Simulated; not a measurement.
# Si/CeO2/CoSi2: a contact from a semiconductor to a metal, part 4 of 4

Wanted: barrier heights, local density of states and T(E) for Si/CeO2/CoSi2. The semiconductor is Si diamond(111), undoped, with its far face capped by hydrogen, and the metal is CoSi2 fluorite(111) turned by 180 degrees (type B), with CeO2 fluorite(111) between them (whole trilayers). After relaxation the nearest pair at the metal is Si–O at 1.70 Å, along the normal. The common net has a side of 3.868 Å, which strains the semiconductor by +0.0 %, the layer between by +0.2 % and the metal by +2.1 %, against typed lattice constants near PBE's. The first steps treat the bulk crystals alone.

PBE DFT, plane waves, PAW files (the session's first sound run).

So far. Step 4 (Relaxing the interfaces): The largest force component on a free atom ends at 0.015 eV/Å. At one or more of this run's solves the program warned of density in the dipole ramp over its bound, where dipole, forces and levels can be off. Step 5 (T(E) from the semiconductor into the metal, atomic …): The semiconductor's channels close between -0.45 and +0.20 eV.

## 6. The contact's transmission, atomic planes in the barrier 12, gap between the electrodes 15.31 Å

Level of this step: PBE DFT, plane waves, PAW files; ballistic transmission by layer matching between semi-infinite leads.

System of this step: Si/CeO2/CoSi2. The cell holds 60 atoms: 38 Si, 8 O, 4 Ce, 9 Co and 1 H. Its edges and angles: a = 3.868 Å, b = 3.868 Å, c = 99.739 Å, α = 90.0°, β = 90.0°, γ = 120.0°. Regions: left electrode, 20 atoms (20 Si); barrier, 12 atoms (8 O and 4 Ce); right electrode, 27 atoms (18 Si and 9 Co). Vacuum lies along c.

A thicker layer between them.

Contents of input.yaml:

```yaml
crystal:
  lattice:
    - [3.868, 0.0, 0.0]
    - [-1.934, 3.3497862618, 0.0]
    - [0.0, 0.0, 99.7391034991]
  atoms:
    - { symbol: Si, position: [0.66666667, 0.33333333, 0.1554054474] }
    - { symbol: Si, position: [0.0, 0.0, 0.1633211843] }
    - { symbol: Si, position: [0.0, 0.0, 0.187068395] }
    - { symbol: Si, position: [0.33333333, 0.66666667, 0.1949841319] }
    - { symbol: Si, position: [0.33333333, 0.66666667, 0.2187313426] }
    - { symbol: Si, position: [0.66666667, 0.33333333, 0.2266470795] }
    - { symbol: Si, position: [0.66666667, 0.33333333, 0.2503942903] }
    - { symbol: Si, position: [0.0, 0.0, 0.2583100272] }
    - { symbol: Si, position: [0.0, 0.0, 0.2820572379] }
    - { symbol: Si, position: [0.33333333, 0.66666667, 0.2899729748] }
    - { symbol: Si, position: [0.33333333, 0.66666667, 0.3137201855] }
    - { symbol: Si, position: [0.66666667, 0.33333333, 0.3216359224] }
    - { symbol: Si, position: [0.66666667, 0.33333333, 0.3453831331] }
    - { symbol: Si, position: [0.0, 0.0, 0.3532988701] }
    - { symbol: Si, position: [0.0, 0.0, 0.3770460808] }
    - { symbol: Si, position: [0.33333333, 0.66666667, 0.3849618177] }
    - { symbol: Si, position: [0.33333333, 0.66666667, 0.4087090284] }
    - { symbol: Si, position: [0.66666667, 0.33333333, 0.4166247653] }
    - { symbol: Si, position: [0.66666667, 0.33333333, 0.4403426945] }
    - { symbol: Si, position: [0.0, 0.0, 0.4483284485] }
    - { symbol: O, position: [0.0, 0.0, 0.4652199956] }
    - { symbol: Ce, position: [0.33333333, 0.66666667, 0.4782455529] }
    - { symbol: O, position: [0.66666667, 0.33333333, 0.4840466326] }
    - { symbol: O, position: [0.33333333, 0.66666667, 0.5007307695] }
    - { symbol: Ce, position: [0.66666667, 0.33333333, 0.5096466577] }
    - { symbol: O, position: [0.0, 0.0, 0.5178108932] }
    - { symbol: O, position: [0.66666667, 0.33333333, 0.5340427374] }
    - { symbol: Ce, position: [0.0, 0.0, 0.5429586256] }
    - { symbol: O, position: [0.33333333, 0.66666667, 0.5511228611] }
    - { symbol: O, position: [0.0, 0.0, 0.5673547054] }
    - { symbol: Ce, position: [0.33333333, 0.66666667, 0.574216837] }
    - { symbol: O, position: [0.66666667, 0.33333333, 0.5847898721] }
    - { symbol: Si, position: [0.66666667, 0.33333333, 0.6018541865] }
    - { symbol: Co, position: [0.33333333, 0.66666667, 0.6091323756] }
    - { symbol: Si, position: [0.0, 0.0, 0.6147977682] }
    - { symbol: Si, position: [0.33333333, 0.66666667, 0.6306889628] }
    - { symbol: Co, position: [0.0, 0.0, 0.6380456168] }
    - { symbol: Si, position: [0.66666667, 0.33333333, 0.6454022708] }
    - { symbol: Si, position: [0.0, 0.0, 0.6612934655] }
    - { symbol: Co, position: [0.66666667, 0.33333333, 0.6686501195] }
    - { symbol: Si, position: [0.33333333, 0.66666667, 0.6760067735] }
    - { symbol: Si, position: [0.66666667, 0.33333333, 0.6918979681] }
    - { symbol: Co, position: [0.33333333, 0.66666667, 0.6992546221] }
    - { symbol: Si, position: [0.0, 0.0, 0.7066112762] }
    - { symbol: Si, position: [0.33333333, 0.66666667, 0.7225024708] }
    - { symbol: Co, position: [0.0, 0.0, 0.7298591248] }
    - { symbol: Si, position: [0.66666667, 0.33333333, 0.7372157788] }
    - { symbol: Si, position: [0.0, 0.0, 0.7531069735] }
    - { symbol: Co, position: [0.66666667, 0.33333333, 0.7604636275] }
    - { symbol: Si, position: [0.33333333, 0.66666667, 0.7678202815] }
    - { symbol: Si, position: [0.66666667, 0.33333333, 0.7837114761] }
    - { symbol: Co, position: [0.33333333, 0.66666667, 0.7910681301] }
    - { symbol: Si, position: [0.0, 0.0, 0.7984247841] }
    - { symbol: Si, position: [0.33333333, 0.66666667, 0.8143159788] }
    - { symbol: Co, position: [0.0, 0.0, 0.8216726328] }
    - { symbol: Si, position: [0.66666667, 0.33333333, 0.8290292868] }
    - { symbol: Si, position: [0.0, 0.0, 0.8449204814] }
    - { symbol: Co, position: [0.66666667, 0.33333333, 0.8522771355] }
    - { symbol: Si, position: [0.33333333, 0.66666667, 0.8596337895] }
    - { symbol: H, position: [0.66666667, 0.33333333, 0.1403662105] }
kpoints:
  mp_grid: { grid: [8, 8, 1] }
scf:
  occupations: { method: fermi_dirac, width: 0.1 }
  max_iter: 150
hamiltonian:
  xc: pbe
efield:
  axis: 3
  dipole_correction: true
output:
  transmission:
    kmesh: [12, 12]
    e_range: [-2.5, 2.5]
    de: 0.05
    leads: [[8, 10], [45, 48]]
  dos: { projected: true, e_range: [-6, 5], de: 0.05 }
  write_potential: true
  write_density: true
  volumetric_format: npy
```

Started as:

```sh
$ dft run input.yaml --threads 8 --pin off --max-ram 24576MiB --backend cpu --events-out ev --progress --plain --runs-dir out
```

Numbers of over 12 decimals in the logs are rounded to 6 here.

Log:

```text
[...]
Crystal: 60 atoms, lattice volume = 1292.317 Å³
Basis set: ecut = 420 eV, 25449 PW (Γ)
Bands: 261, of which v1, the nominal top of the filled ones, is band 201 counted from 1 (200 counted from 0)
Symmetry: 6 space group operations
[...]
k-points: 10 of 64 (time reversal used)
[...]
SCF iter   1: F=—  HF=-101187.065556 eV  |F-HF|=—  |Δ(HF+E_count)|=         —  Δρ=2.43e-2  dr2=1.92e2  ethr=1.77e-3  p=-0.081 e·Å  D=-1.14e-2 V/Å  ΔV_dip=1.14 eV  dr2_dipole=5.18e1  V_vac-E_F(+/−)=4.77/3.64 eV  ⟨swp⟩=9.4  Hψ=14096  notcnv=0  defer=6
[...]
SCF iter  16: F=-101186.767361 eV  HF=-101186.767361 eV  |F-HF|=1.31e-8  |Δ(HF+E_count)|=   1.39e-8  Δρ=4.98e-7  dr2=1.78e-8  ethr=2.49e-11  p=-0.052 e·Å  D=-7.24e-3 V/Å  ΔV_dip=0.72 eV  dr2_dipole=3.52e-10  V_vac-E_F(+/−)=4.96/4.24 eV  ⟨swp⟩=13.8  Hψ=7444  notcnv=0
SCF 1 converged in 16 iterations: F = -101186.767361 eV  dr2 = 1.78e-8
[...]
transmission: 152 of 1444 steps passed
transmission: 296 of 1444 steps passed
[...]
transmission: 1444 of 1444 steps passed
[...]
SCF converged after 16 iterations
Free energy (F): -101186.767361 eV
[...]
Internal energy: -101185.840656 eV  (E = F + TS)
E sigma→0 (E₀):  -101186.304009 eV
Entropy (-TS):   -0.926704 eV (-15.445 meV/atom)
Fermi energy:    5.877950 eV
Dipole field:    D = -0.007226 V/Å  (p = -0.051604 e·Å, saw-weighted, corrected)
Work function:   Φ+ = 4.9595 eV   Φ− = 4.2387 eV
[...]
--- Band table (eV; the first three rows and the last of 10) ---
  k-point 0: bands = [... 197 lower, 6.3034, 6.3112, 6.3423, 6.3504, 6.3504, 6.3585, 6.3805, 6.3881, ... 56 higher]
  k-point 1: bands = [... 197 lower, 6.2445, 6.2527, 6.2758, 6.2822, 6.3123, 6.3140, 6.3275, 6.3275, ... 56 higher]
  k-point 2: bands = [... 197 lower, 5.7954, 6.0368, 6.1009, 6.1067, 6.1371, 6.1732, 6.2004, 6.2124, ... 56 higher]
  k-point 9: bands = [... 197 lower, 5.1900, 5.3206, 5.4110, 5.4262, 5.4569, 5.4875, 5.7922, 5.9504, ... 56 higher]
--- Transmission ---
  basis      : 121 plane waves across, 76 finite elements along
  points     : 19, standing for a mesh of 12 x 12
[...]
channels       : 0.000000e0 a spin
[...]
slowest decay  : 0.0962 /Å at (0.0000, 0.0000)
[...]
channels       : 1.270833e0 a spin
[...]
slowest decay  : 0.0687 /Å at (0.4167, 0.0833)
  junction   : crystal 0 to crystal 1, 30.50 to 71.27 Å
    transmission   : 0.000000e0 a spin
[...]
```

Run time: 4.8 min. Hardware: 8 threads of Arm Neoverse V2, shared host; peak memory 12 GiB; 35 min of CPU time.

This step gave:

- free energy: -101186.7674 eV
- Fermi energy: 5.878 eV
- potential step in the lower lead: 29 meV
- potential step in the upper lead: 9.4 meV
- work function, lower face: 4.239 eV
- dipole moment: -0.05160 e·Å
- dipole field: -0.007226 V/Å

One spin. Transmission, zone mean against energy, zero at the Fermi level:

```tsv
energy (eV)	transmission, zone mean
-2.50	0.0739
-2.35	0.00681
-2.25	0.0654
-2.15	0.0114
-2.10	0.0308
-2.00	1.3e-4
-1.80	1.5e-5
-1.65	3.1e-6
-1.45	9.4e-7
-1.30	2.5e-7
-1.10	6.1e-8
-0.95	2.9e-8
-0.80	1.8e-8
-0.60	7.1e-9
-0.45	3.3e-14
-0.25	0
-0.10	0
0.00	0
0.10	0
0.25	0
0.45	0.0217
0.55	0.116
0.60	0.0107
0.70	0.0511
0.80	0.00754
0.95	6.5e-4
1.00	0.0400
1.10	2.0e-4
1.30	1.7e-5
1.45	6.9e-6
1.65	1.2e-5
1.80	6.3e-6
2.00	7.6e-6
2.15	7.0e-6
2.35	1.9e-5
2.50	7.7e-5
```

One spin. The open channels, zone mean by energy, zero at the Fermi level:

```tsv
energy (eV)	lower lead	upper lead
-2.50	1.72	1.40
-2.35	1.55	1.19
-2.25	1.55	1.23
-2.10	1.51	1.59
-1.95	1.30	1.41
-1.80	1.34	2.10
-1.70	1.22	1.88
-1.55	0.938	1.98
-1.40	0.771	1.24
-1.30	0.604	1.36
-1.15	0.562	1.67
-1.00	0.312	1.63
-0.90	0.312	1.59
-0.75	0.146	1.88
-0.60	0.146	1.94
-0.45	0.0139	1.79
-0.35	0	1.79
-0.20	0	1.60
-0.05	0	1.35
0.00	0	1.27
0.05	0	1.27
0.20	0.0417	1.23
0.35	0.125	1.02
0.45	0.208	0.986
0.60	0.333	0.986
0.75	0.5	0.736
0.90	0.75	0.639
1.00	0.833	0.597
1.15	1.03	0.597
1.30	1.36	0.556
1.40	1.40	0.569
1.55	1.74	0.799
1.70	1.99	0.924
1.80	2.07	0.965
1.95	2.24	1.30
2.10	2.28	1.47
2.25	1.95	1.62
2.35	1.83	1.92
2.50	1.87	1.83
```

Projected DOS an atom over height of the atomic layer and energy from the Fermi level. Layers: H Si Si Si Si Si Si Si Si Si Si Si Si Si Si Si Si Si Si Si Si O Ce O O Ce O O Ce O O Ce O Si Co Si Si Co Si Si Co Si Si Co Si Si Co Si Si Co Si Si Co Si Si Co Si Si Co Si; projections on atoms miss part of the total, and the computed bands can run out at the top of the range; a column is the mean of 4 neighbouring layers, the last of those left over.

Ten even steps from '_' (0.0 states/eV) to '@' (10.4 states/eV), each cell a mean:
```
______________________________
______________________________
______________________________
____________..--______________
__________==++@@______________
__________--..--______________
______________________________
______________________________
____________________..____..__
________________..__..____....
________________....::....::..
____________..______..____..__
____________..________________
____________....______________
____________..________________
____________....____..____..__
______________..______________
__________......______________
____________....______________
______________________________
__________..__________________
______________________________
```
Columns: height of the atomic layer (Å) from 16.1 to 84.4 (not evenly spaced); rows upwards: energy from the Fermi level (eV) from -6 to 2.2.

The semiconductor's channels close between -0.45 and +0.20 eV. In the worse lead the potential repeats within 29 meV, which the program flags as too much for a lead, so the lead is short or a field runs through it.

## 7. Summary of results

| Item | Value |
| --- | --- |
| valence edge of the semiconductor lead against the Fermi level, 9 planes | -0.45 eV |
| conduction edge of the semiconductor lead against the Fermi level, 9 planes | +0.20 eV |
| valence edge of the semiconductor lead against the Fermi level, 12 planes | -0.45 eV |
| conduction edge of the semiconductor lead against the Fermi level, 12 planes | +0.20 eV |

**Reading.** The metal's Fermi level lies in the gap of the semiconductor, 0.20 eV under the first conduction channel and 0.45 eV over the last valence one, as read in the lead, away from the contact; bands can bend on the way there. The edges are read from the typed mesh and energy grid, to 0.05 eV at best; the semiconductor's potential still steps by 29 meV a period, so they depend on where the lead is cut. Adding 3 atomic planes to the layer under the metal moves the conduction edge by +0.00 eV, about one grid step or less. The semiconductor is undoped and only a few nanometres thick, with its far face capped by hydrogen. A semilocal functional narrows gaps, and the two barriers add up to the gap, so their sum is too small. No spin-orbit coupling, phonons, disorder or image charges enter; the interfaces are ordered, one cell wide and lattice-matched by strain. Semilocal gaps are too small, which can bring a band edge of the barrier nearer to the Fermi level than it is.

[Logs are printed without paths, hosts, clocks, repeated set-up lines and the standing remarks that a program may print on its own settings, such as how far it seeks lower states.]

[Hosts, paths, dates, database ids (printed as entryN), source tags and the programs' standing remarks are cut or masked in the printed files.]
